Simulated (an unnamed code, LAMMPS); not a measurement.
# Energy and forces of rapidly quenched Fe77P23 (at. %) (66 atoms), part 2 of 2

What does DFT give for rapidly quenched Fe77P23 (at. %) (66 atoms) as built?

unnamed code; Kohn-Sham DFT, PBE, PAW (set soft_2), plane waves.

The cell: 51 Fe and 15 P. The quench rate of 10 K/ps is orders of magnitude faster than experiment. The starting topology of bonds comes from the classical model.

So far: The structure; The classical run that made the cell; Plane-wave single point.

**3. Plane-wave single point (continued)**

Neighbours are counted within 3.33 Å (Fe-Fe), 3.12 Å (Fe-P).

Length of the force by element and coordination:

```csv
element,coordination,atoms,mean length of the force (eV/Å),spread,least,most
Fe,all,51,0.981,0.434,0.314,2.66
Fe,10,5,1.34,0.773,0.314,2.66
Fe,11,12,1.17,0.442,0.431,1.94
Fe,12,16,0.907,0.280,0.396,1.21
Fe,13,11,0.895,0.256,0.340,1.36
Fe,14,5,0.688,0.267,0.399,1.14
Fe,15,2,0.744,0.316,0.428,1.06
P,all,15,0.962,0.401,0.0973,1.61
P,2,1,1.29,0,1.29,1.29
P,4,3,1.10,0.0859,1.03,1.22
P,5,2,1.19,0.108,1.09,1.30
P,6,5,0.661,0.443,0.0973,1.19
P,7,2,0.979,0.203,0.776,1.18
P,8,1,0.566,0,0.566,0.566
P,9,1,1.61,0,1.61,1.61
```

Magnetic moments by element and coordination:

```csv
element,coordination,atoms,mean moment (μB),spread,least,most
Fe,all,51,2.21,0.228,1.33,2.59
Fe,10,5,1.96,0.356,1.33,2.40
Fe,11,12,2.23,0.213,1.87,2.59
Fe,12,16,2.17,0.176,1.80,2.54
Fe,13,11,2.25,0.168,1.94,2.58
Fe,14,5,2.41,0.0802,2.33,2.54
Fe,15,2,2.35,0.103,2.24,2.45
P,all,15,-0.0913,0.0194,-0.140,-0.0651
P,2,1,-0.117,0,-0.117,-0.117
P,4,3,-0.0992,0.0126,-0.117,-0.0883
P,5,2,-0.0844,0.0114,-0.0958,-0.073
P,6,5,-0.0917,0.0246,-0.140,-0.0706
P,7,2,-0.0808,0.0157,-0.0965,-0.0651
P,8,1,-0.0889,0,-0.0889,-0.0889
P,9,1,-0.0775,0,-0.0775,-0.0775
```

Density of states as counts of states in windows of 1 eV (from the Fermi level), total and the larger projections:

```csv
from (eV),to (eV),total up,total down,Fe d,P p,Fe s,P s
-14,-13,0.0,0.0,0.0,0.0,0.0,0.0
-13,-12,0.7,0.9,0.1,0.0,0.6,0.9
-12,-11,5.3,5.6,0.6,0.4,2.6,7.2
-11,-10,6.2,6.2,0.9,0.5,1.8,9.0
-10,-9,2.9,2.3,0.4,0.3,0.4,3.9
-9,-8,0.0,0.0,0.0,0.0,0.0,0.0
-8,-7,0.9,0.1,0.1,0.1,0.7,0.1
-7,-6,5.3,4.2,1.0,2.2,5.5,0.6
-6,-5,15.1,9.5,6.9,9.3,7.4,0.7
-5,-4,31.3,14.0,26.1,11.0,6.9,0.7
-4,-3,56.1,19.1,57.7,9.8,5.4,0.7
-3,-2,60.3,33.5,78.2,7.9,4.2,0.7
-2,-1,65.3,50.9,103.2,5.8,3.0,0.7
-1,0,47.4,39.1,75.7,5.2,2.4,0.7
0,1,19.0,46.8,52.8,7.3,2.6,0.7
1,2,12.5,62.7,61.4,7.8,2.9,0.7
2,3,9.2,31.3,25.4,7.4,4.0,0.5
3,4,7.4,10.5,5.5,3.6,4.3,0.4
4,5,7.7,8.6,3.1,2.2,4.8,0.4
```

The stored curve holds about 482 of the 891 electrons; the rest, give or take the few that broadening carries across the Fermi level, lie in deeper levels below its range.

The levels nearest the highest filled one (over half full), pooled over k-points and spins:

```csv
level less the highest filled one (eV),occupation
-0.0051,0.531
-0.0044,0.527
-0.0041,0.525
-0.0027,0.517
-9.0e-4,0.507
0,0.502
0.0133,0.427
0.0135,0.426
0.0157,0.414
0.0162,0.411
0.0167,0.408
0.0179,0.401
```

Spin density in the ac plane at fractional y = 0.789, with atoms of Fe and P within 0.2 Å of it.

Ten even steps from '_' (0.0 e/Å³) to '@' (3.9 e/Å³), each cell a mean:
```
______________==%%==__________________________________
______________::==::__________________________________
__________________________....________________________
..::..__________________--%%++________::::..__________
--%%**..________________--%%++________::::____________
::**++..__________________....________________________
__....________________________________________________
______________________________________________________
____________________________________________::==--____
____________________________________________::++--____
__::--::______________________________________....____
__::==::______________________________________________
__......__________________....________________________
__________________________..__________________________
______________________________________________......__
______________________________________________==%%==__
____________________..______________________..++@@==__
__________________--**::______________________..::..__
________________..==%%::______________________________
__________________..::..______________________________
______________________________________________________
__....__________________________________..++==..______
..==--..______________________..________::@@%%::______
..::::________..::..____________________..--::________
```
Columns run along a (9.6 Å), rows up along c (9.6 Å). Atoms in or near the plane, at fractional coordinates: Fe at (0.06, 0.79), Fe at (0.80, 0.06), Fe at (0.50, 0.82), Fe at (0.37, 0.23), Fe at (0.90, 0.32), P at (0.15, 0.29).

Electrostatic potential energy in the ac plane at fractional y = 0.789, with atoms of Fe and P within 0.2 Å of it. With pseudopotentials it is smooth inside the atoms' cores, unlike the true potential.

Values in eV, 13 rows by 16 columns, each cell a mean:
```
  9   7  14   5 -31 -34   0  12  10  12  14  12   7   8  15  15
 -1  -3  12  14   3   1   6 -19 -23   5   8 -13  -8  12  16  14
-34 -36  -1  16  16  15   5 -29 -33   0   6 -19 -13  12  16   4
-12 -14   9  15  11   9  12   7   5  13  13  11  11  11  11  10
 13  11  15  16  10   5  13  16  16  15  14  15   7 -23 -24   7
 -4 -23  -3  15  14  12  14  13  13  15  15  13   7 -20 -20   6
 -7 -28  -7  14  13  10   8 -12 -12   9   5  -6   7  12  12  13
 12   7   9  13  15  14  10  -9  -9  10   9   1  10   8  -1   8
 11  -4 -29 -13  11   7   5  12  14  13  11  13  12 -19 -39 -19
 12  -9 -37 -21   2 -29 -34  -2  14   0 -13   5  14  -4 -22  -4
 14  10   6  11   9 -18 -24   4  14   6  -1   9  12  11  13  15
 -9 -13   9  16  15  12  12  13   3  -1  11   6 -22 -23   7  12
-23 -28   3  10 -10 -12   9  13  -4 -10   9   4 -30 -30   4   9
```
Columns run along a (9.6 Å; values clipped at the 3rd and 97th percentile), rows up along c (9.6 Å). Atoms in or near the plane, at fractional coordinates: Fe at (0.06, 0.79), Fe at (0.80, 0.06), Fe at (0.50, 0.82), Fe at (0.37, 0.23), Fe at (0.90, 0.32), P at (0.15, 0.29).

The cell holds a total moment of 111 μB; no search proves this magnetic order the lowest. Within 0.4 eV of the Fermi level the largest share is Fe d (85 % of the projected weight).

**4. Local order**

These statistics describe the geometry on which the runs were made.

Density 6.12 g/cm³, 13.61 Å³ an atom.

g(r), total and by pair (bins of 0.1 Å):

```csv
r (Å),total,Fe-Fe,Fe-P,P-P
2.05,0.00,0.00,0.00,0.00
2.15,0.49,0.12,1.19,0.00
2.25,1.29,0.85,2.22,0.00
2.35,2.48,3.16,1.70,0.00
2.45,3.45,3.76,3.42,0.00
2.55,3.45,3.90,3.19,0.00
2.65,2.43,3.51,0.93,0.00
2.75,1.22,1.76,0.48,0.00
2.85,1.25,2.03,0.12,0.00
2.95,0.72,1.14,0.11,0.00
3.05,0.64,0.83,0.00,2.69
3.15,0.36,0.22,0.00,4.45
3.25,0.28,0.10,0.00,4.20
3.35,0.26,0.05,0.08,3.92
3.45,0.33,0.18,0.31,2.14
3.55,0.44,0.26,0.45,2.51
3.65,0.61,0.16,1.32,0.95
3.75,0.91,0.55,1.33,2.27
3.85,1.00,0.70,1.45,1.29
3.95,1.22,0.95,1.74,0.81
4.05,1.26,1.24,1.31,1.17
4.15,1.41,1.79,0.92,0.37
4.25,1.23,1.46,0.93,0.71
4.35,1.36,1.78,0.69,1.01
4.45,1.14,1.44,0.80,0.00
4.55,0.89,0.93,0.95,0.00
4.65,1.29,1.27,1.38,0.87
4.75,1.09,0.95,1.45,0.28
```

Bonds by pair of elements; cutoffs follow the first minimum of g(r), held within bounds set by covalent radii, and pairs that aren't listed don't count as bonded:

```csv
pair A-B,cutoff (Å),bonds,mean length (Å),spread (Å),shortest (Å),B about A,A about B
Fe-Fe,3.33,266,2.64,0.226,2.19,10.4,10.4
Fe-P,3.12,85,2.46,0.168,2.13,1.67,5.67
```

How many atoms have how many bonded neighbours:

```csv
element,mean,2,4,5,6,7,8,9,10,11,12,13,14,15
Fe,12.1,0,0,0,0,0,0,0,5,12,16,11,5,2
P,5.67,1,3,2,5,2,1,1,0,0,0,0,0,0
```

Bond length by coordination (bonds to H left out):

```csv
element,coordination,atoms,mean bond length (Å)
Fe,10,5,2.59
Fe,11,12,2.58
Fe,12,16,2.60
Fe,13,11,2.64
Fe,14,5,2.67
Fe,15,2,2.70
P,2,1,2.37
P,4,3,2.44
P,5,2,2.43
P,6,5,2.47
P,7,2,2.47
P,8,1,2.43
P,9,1,2.49
```

With the cutoffs above, 31 % of Fe atoms have 12 and 33 % of P atoms have 6 bonded neighbours.

A closer look about Fe20, which has 13 bonded neighbours where the commonest count for Fe is 12: 14 atoms, nearest first, numbered in the order of the input, with positions taken from that point.

```csv
atom,x,y,z,distance (Å),bonds,moment (μB),Fx,Fy,Fz (eV/Å)
Fe20,0.00,0.00,0.00,0.00,13,2.17,-0.23,0.56,0.47
P55,-1.78,1.32,0.77,2.35,6,-0.08,-0.02,-0.04,-0.59
Fe37,0.74,-1.31,1.82,2.36,13,2.11,-0.81,0.19,0.54
Fe25,2.32,-0.50,0.06,2.38,11,2.38,1.73,0.43,0.03
Fe1,-0.63,1.54,-1.74,2.41,11,2.33,0.38,1.81,0.59
Fe39,-0.64,-0.76,-2.21,2.42,11,2.19,-0.75,-0.77,0.76
Fe12,0.89,-2.30,-0.71,2.56,12,2.11,-0.37,-0.09,-0.11
Fe7,1.61,0.98,1.80,2.60,11,1.98,-0.05,1.11,-0.34
Fe44,-1.83,-0.73,1.74,2.63,12,1.80,-0.20,-0.59,0.14
Fe38,-2.47,-0.42,-0.86,2.64,12,2.21,-1.05,0.41,0.28
Fe32,1.77,1.95,-0.47,2.68,10,2.11,-0.27,0.92,-0.31
Fe17,1.63,-0.16,-2.15,2.71,13,2.58,0.41,0.87,-0.47
Fe49,-1.43,-2.40,-0.01,2.80,10,2.40,0.27,-0.14,0.08
Fe8,-0.57,1.19,2.72,3.02,13,2.20,-0.06,-0.12,-0.31
```

The column of bonds counts only the pairs Fe-Fe within 3.33 Å, Fe-P within 3.12 Å; other neighbours, such as metal atoms beside each other in a compound, aren't counted, and periodic images can show an atom twice.

**5. Summary of results**

```json
{"free energy per atom": "-3633.8113 eV/atom", "pressure": "-4.268 GPa", "r.m.s. force component": "0.6153 eV/Å", "wall time of the 1 DFT run": "3.6 min"}
```

In words: 118 levels are partly filled, by over 2 % (on the run's k-points): no clear gap opens at this level. Levels of broken or missing bonds inside a gap of the host would look the same. The cell holds a total moment of 111 μB; no search proves this magnetic order the lowest. With the cutoffs above, 31 % of Fe atoms have 12 and 33 % of P atoms have 6 bonded neighbours.

Caveats: In the spin-polarised runs the search for a state of lower energy was switched off. The force components of 0.62 eV/Å r.m.s. come partly from thermal motion and partly from the difference between the classical potential and DFT. The run was spin polarised, started with 51 parallel moments, ending at 111.2 μB in the cell; that starting order needn't be the real material's, and it bears on forces, charges and levels. The stress is far from hydrostatic: its diagonal is -2.5, -4.0, -6.3 GPa, compression counted positive. The pressure of -4.3 GPa is that of one thermal frame, in which the classical model's bond lengths enter as well as the volume, without the kinetic term.

Wall times in the study that this comes from, which may hold more runs than are used here (Fe17P5, 66 atoms), on shared hosts:

| program | run | level | k-mesh | cutoff | hardware | wall time |
| --- | --- | --- | --- | --- | --- | --- |
| unnamed code | SCF and DOS | PBE, spin-polarised | 2×2×2 | 420 eV | 8 threads of Intel Xeon 6975P-C (Granite Rapids) | 3.6 min |

[Logs are printed without paths, hosts, clocks, repeated set-up lines and the standing remarks that a program may print on its own settings, such as how far it seeks lower states.]

[Hosts, paths, dates, database ids (printed as entryN), source tags and the programs' standing remarks are cut or masked in the printed files.]
